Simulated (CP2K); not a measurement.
Two runs for the S L₂,₃ edge of thioacetone. Run A: CP2K XAS_TDP, all-electron GAPW, PBEh(45%), aug-cc-pVDZ, TDA, ZORA, spin–orbit coupling. Run B differs in one setting.

First lines with a strength over 0.0003. A:

| atom | energy (eV) | states | strength, one atom |
| --- | --- | --- | --- |
| S4 (bonded to C) | 160.57 | 1 | 0.0004 |
|  | 161.65 | 1 | 0.0004 |
|  | 161.98 | 1 | 0.0004 |
|  | 164.87 | 1 | 0.0015 |
|  | 164.94 | 4 | 0.0034 |

B:

| atom | energy (eV) | states | strength, one atom |
| --- | --- | --- | --- |
| S4 (bonded to C) | 163.76 | 2 | 0.0004 |
|  | 164.84 | 2 | 0.0003 |
|  | 165.15 | 1 | 0.0004 |
|  | 168.07 | 1 | 0.0003 |
|  | 168.14 | 1 | 0.0037 |

**Question.** Which was it: GW2X switched on, the functional, the basis?

GW2X switched on. GW2X shifts the lines nearly together; each 2p level gets its own shift. The lowest line over the strength cut lies at 163.76 eV, against 160.57 eV (PBEh(45%), aug-cc-pVDZ).

Run times and hardware (CP2K, core-level spectrum, PBEh(45%), all-electron, C3H6S, 10 atoms, basis aug-cc-pVDZ): 2 runs, 32 to 89 s each, on 2 threads of Intel Xeon Platinum 8259CL at 2.50GHz (Skylake/Cascade Lake), shared host.

[Hosts, paths, dates, database ids (printed as entryN), source tags and the programs' standing remarks are cut or masked in the printed files.]
